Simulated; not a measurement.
# Calculated records

```
3-layer arsenene (AA') in a perpendicular field
1.0
     3.56914    0.00000    0.00000
    -1.78457    3.09096    0.00000
     0.00000    0.00000   29.85399
As
6
Direct
  0.66667 0.33333 0.30147
  0.33333 0.66667 0.34832
  0.33333 0.66667 0.47658
  0.66667 0.33333 0.52342
  0.66667 0.33333 0.65168
  0.33333 0.66667 0.69853
# method: plane-wave DFT, PBE-D3(BJ), built-in PAW (and 1 further level or step)
# program: unnamed code
# settings of one run: cutoff 420 eV, 18×18×1 k-mesh, smearing width 0.02585 eV, 3 layers, stack 3-layer arsenene (AA'), PAW set soft 2
# cost: 12 runs, 6.3 min in all on 4 threads of Intel Xeon Platinum 8488C (Sapphire Rapids), shared host (the runs of this entry)
# notes: The program’s warnings: xc potential rough in thin density. Semilocal functionals give gaps that are too small, and excitons are not included. Spin-orbit coupling is left out.
# gap without field: 0.995 eV
# ionisation energy, upper face: 5.09 eV
# electron affinity, upper face: 4.09 eV
# equivalent conductor thickness, atoms held: 12.4 Å
```

[Logs are printed without paths, hosts, clocks, repeated set-up lines and the standing remarks that a program may print on its own settings, such as how far it seeks lower states.]

[Hosts, paths, dates, database ids (printed as entryN), source tags and the programs' standing remarks are cut or masked in the printed files.]

[Maps of the electrostatic potential energy from the program leave out the sawtooth potential of an applied field or a dipole correction, so their vacuum need not be flat; planar profiles and work functions include it.]
